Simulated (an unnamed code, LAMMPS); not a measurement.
# Molecular dynamics of glassy 68SiO2-14MgO-11ZnO-7BaO (mol %) (75 atoms), part 3 of 3

Wanted: a short trajectory of glassy 68SiO2-14MgO-11ZnO-7BaO (mol %) (75 atoms) with its pair distributions.

unnamed code; Kohn-Sham DFT, PBE, PAW (set soft_2), plane waves.

The cell: 19 Si, 4 Mg, 3 Zn, 2 Ba and 47 O. The quench rate of 25 K/ps is many orders above laboratory rates. The starting topology of bonds comes from the classical model. Only the Γ point is sampled, in a cell whose shortest periodic width is 10 Å. No spin–orbit coupling is included.

So far, density (g/cm³): step 4 (structure statistics late in the run) 2.67.

## Step 5: Single point at the last frame (continued)

Valence density in the bc plane at fractional x = 0.189, with atoms of Si and Zn and Ba and O within 0.2 Å of it. It is the smooth field of the valence electrons, not physical close to the nuclei.

Ten steps, logarithmic in the rise over the least value, from '_' (0 e/Å³) to '@' (29 e/Å³), each cell a mean:
```
::..__________________________..::::....______________....
++==::________________________..::::............____..::==
##**--..________________________....____..::::::..__..--**
++==::..________________________......__..::::::..__..::==
::::..________________________..::--::..........______..::
__....__________........____..==++++==::..________________
....::....__..::------::....::++****==::..________________
..------......----------::....--++++--::::::..____________
::------....::----::::--::..__..::::::--**##==............
..::::....__..::--------..__________..++@@@@**::::::::....
__......______..::::::..____________..--****==....::::..__
__..::....____________________________..::::..............
..........______________________..::....____________......
..........____________________..--====::..____________....
________..........____________::==++++--..________________
________..--====--..__________..--==--::__________________
________::==****==::____________......____________________
________..--++++--..____________________________....::..__
__________..::::..______________________________::------..
______________________________________________..::====--..
________________________________________________..::--::..
__________________________________________________......__
__________________________________________________________
______________________________......______________________
```
Columns run along b (10.5 Å), rows up along c (10.5 Å). Atoms in or near the plane, at fractional coordinates: Si at (0.99, 0.54), Si at (0.65, 0.86), Zn at (0.72, 0.60), Ba at (0.33, 0.65), O at (0.57, 0.72), O at (0.01, 0.89), O at (0.23, 0.30).

Mean Löwdin charges: Ba +1.86, Mg +1.66, O -0.89, Si +1.71, Zn +1.48 e (they miss 1.2 % of the electrons, so they add up to more than the cell's charge).

A closer look about Si2, which bears the longest force: 9 atoms, nearest first, numbered in the order of the input, with positions taken from that point.

| atom | x | y | z | distance (Å) | bonds | Löwdin charge (e) | Fx | Fy | Fz (eV/Å) |
| --- | --- | --- | --- | --- | --- | --- | --- | --- | --- |
| Si2 | 0.00 | 0.00 | 0.00 | 0.00 | 4 | 1.66 | 0.40 | 1.14 | 3.44 |
| O39 | 1.54 | 0.29 | -0.30 | 1.60 | 3 | -1.06 | 0.94 | 0.22 | -0.61 |
| O70 | -0.98 | 0.09 | -1.27 | 1.61 | 2 | -0.80 | -0.17 | -0.86 | -1.53 |
| O50 | -0.06 | -1.48 | 0.77 | 1.67 | 2 | -0.81 | 0.24 | 0.16 | -0.50 |
| O48 | -0.52 | 1.17 | 1.10 | 1.69 | 2 | -1.00 | 0.30 | -0.45 | -0.56 |
| Zn24 | 0.89 | 2.35 | 1.66 | 3.01 | 4 | 1.47 | -0.42 | -0.41 | -0.58 |
| Si3 | -1.96 | 0.97 | -2.18 | 3.09 | 4 | 1.79 | -1.69 | 0.48 | -0.51 |
| Si6 | 0.09 | -2.56 | 1.99 | 3.24 | 4 | 1.72 | -0.82 | -0.85 | -1.94 |
| Mg20 | 2.59 | 0.97 | -1.82 | 3.32 | 3 | 1.66 | -0.52 | -0.23 | -0.29 |

The column of bonds counts only the pairs O-Si within 2.12 Å, O-Mg within 2.48 Å, O-Zn within 2.50 Å, O-Ba within 3.29 Å; other neighbours, such as metal atoms beside each other in a compound, aren't counted, and periodic images can show an atom twice.

## Step 6: Changed: basis.ecutwfc = "550 eV"

Changed here: basis.ecutwfc = "550 eV".

input.yaml reads:

```yaml
crystal:
  lattice:
    - [10.4854, 0.0, 0.0]
    - [0.0, 10.4854, 0.0]
    - [0.0, 0.0, 10.4854]
  atoms:
    [... the 75 atom lines of step 5 ...]
kpoints:
  mp_grid: { grid: [1, 1, 1] }
hamiltonian:
  xc: pbe
scf:
  occupations: { method: fixed }
output:
  forces: true
  stress: true
  populations: intrinsic
  dos:
    method: { smearing: { sigma: 0.08 } }
    de: 0.1
    projected: { site_lists: { Ba: [Ba], Mg: [Mg], O: [O], Si: [Si], Zn: [Zn] } }
  eigenvalues: true
basis:
  ecutwfc: "550 eV"
```

Launch:

```bash
> dft run input.yaml --threads 4 --pin off --max-ram 8192MiB --backend cpu --events-out ev --progress --plain --runs-dir out
```

Numbers of over 12 decimals in the logs are rounded to 6 here.

The log of the run:

```text
[...]
Crystal: 75 atoms, lattice volume = 1152.803 Å³
Basis set: ecut = 550 eV, 33833 PW (Γ), exchange–correlation on 162×162×162 points (8 copies of the dense FFT grid, shifted against one another)
Bands: 302, of which v1, the nominal top of the filled ones, is band 227 counted from 1 (226 counted from 0)
Symmetry: 1 space group operations
[...]
k-points: 1
[...]
SCF iter   1: F=—  HF=-68376.352020 eV  |F-HF|=—  |Δ(HF+E_count)|=         —  Δρ=2.50e-3  dr2=1.23e-1  ethr=1.77e-3  ⟨swp⟩=4.0  Hψ=1159  notcnv=0  defer=73
[...]
SCF iter  10: F=-68376.330054 eV  HF=-68376.330054 eV  |F-HF|=7.45e-9  |Δ(HF+E_count)|=   6.57e-8  Δρ=1.89e-6  dr2=4.00e-8  ethr=2.20e-11  ⟨swp⟩=20.0  Hψ=2366  notcnv=0
SCF 1 converged in 10 iterations: F = -68376.330054 eV  dr2 = 4.00e-8
[...]
SCF converged after 10 iterations
Free energy (F): -68376.330054 eV
[...]
Internal energy: -68376.330054 eV  (E = F + TS)
E sigma→0 (E₀):  -68376.330054 eV
Fermi energy:    2.812195 eV
[...]
--- Forces (eV/Å), atoms counted from 1 ---
  atom   1  Si     0.08349562     0.21838990    -0.60567934
  atom   2  Si     0.39505284     1.13567144     3.44189648
  atom   3  Si    -1.69414974     0.47748222    -0.51144227
  atom   4  Si     0.30764679     0.43686439     0.40797503
  atom   5  Si     1.24175081    -0.65954902    -0.53097089
  atom   6  Si    -0.81712645    -0.84877260    -1.94221438
  atom   7  Si    -0.04297104     0.87241574     2.79730217
  atom   8  Si     1.33365909    -0.33265884    -1.60152477
  atom   9  Si    -0.34150594     2.24542965    -0.58553853
  atom  10  Si    -0.47613866     0.49238388    -0.78966072
  atom  11  Si     0.38393440    -2.45717530     0.33782755
  atom  12  Si    -2.05080986     1.14810147    -0.76976160
  atom  13  Si     0.38724000    -1.12558568    -1.25673431
  atom  14  Si     0.54444744     1.69457018    -0.91648260
[...]
atom  74  O     -0.64275854    -1.45265592    -0.82630677
  atom  75  O     -0.26686976     0.15693445     0.44587393
  max |Σ_I F_I| component: 5.00e-5 eV/Å
--- Stress (GPa, compression-positive) ---
        0.248361      -0.729474      -0.017081
       -0.729474      -0.404169      -0.029090
       -0.017078      -0.029091      -1.443011
  P = ⅓ Tr σ = -0.5329 GPa (-5.329 kbar)
--- Band table (eV) ---
[...]
--- intrinsic populations: 75 sites ---
  site symbol       q [e]
     0     Si      2.3484
     1     Si      2.3586
     2     Si      2.2339
[...]
74      O      7.2600
  spilling = 0.000000 (of n_electrons = 454.000000)
```

The job ended after 19 s (4 threads of Arm Neoverse V2, shared host; peak memory 1.9 GiB; 72 s of CPU time).

Geometry and reference: those of the single point at the last frame.

Forces differ from those of the single point at the last frame by 0.67 meV/Å r.m.s., 0.078 % of their size; the energy by -3.4 meV/atom. It took 19 s and 10 cycles; the reference's time can't be set against it, since the two runs asked for unlike analyses.

## Step 7: Outcome

- mean temperature, second half: 385.6 K
- temperature swing, second half: 27.04 K
- mean pressure, second half: -1.776 GPa
- slope of the conserved energy against time, by least squares: -0.0144 meV/atom/ps
- free energy per atom: -911.6810 eV/atom
- pressure: -0.5395 GPa
- r.m.s. force component: 0.8631 eV/Å
- gap (highest filled to lowest empty level): 3.148 eV
- wall time of the 3 DFT runs: 15 min

What this shows: Over the second half of 200 fs the temperature averages 386 K with swings of 27 K r.m.s. The conserved energy stays within 0.054 meV/atom, peak to peak. The run spans 0.20 ps, too short for its means to be equilibrium values. Counting bonds to Si alone, not to Zn, 62 % of the oxygens join two of these atoms and 38 % one. The highest filled and lowest empty levels differ by 3.15 eV (at Γ alone); a semilocal functional tends to put such gaps too low. In a disordered cell it changes from sample to sample, and tail or defect levels can set it.

**Limits.** The pressure of a single frame lacks the kinetic term, about 0.35 GPa here.

[Logs are printed without paths, hosts, clocks, repeated set-up lines and the standing remarks that a program may print on its own settings, such as how far it seeks lower states.]

[Hosts, paths, dates, database ids (printed as entryN), source tags and the programs' standing remarks are cut or masked in the printed files.]
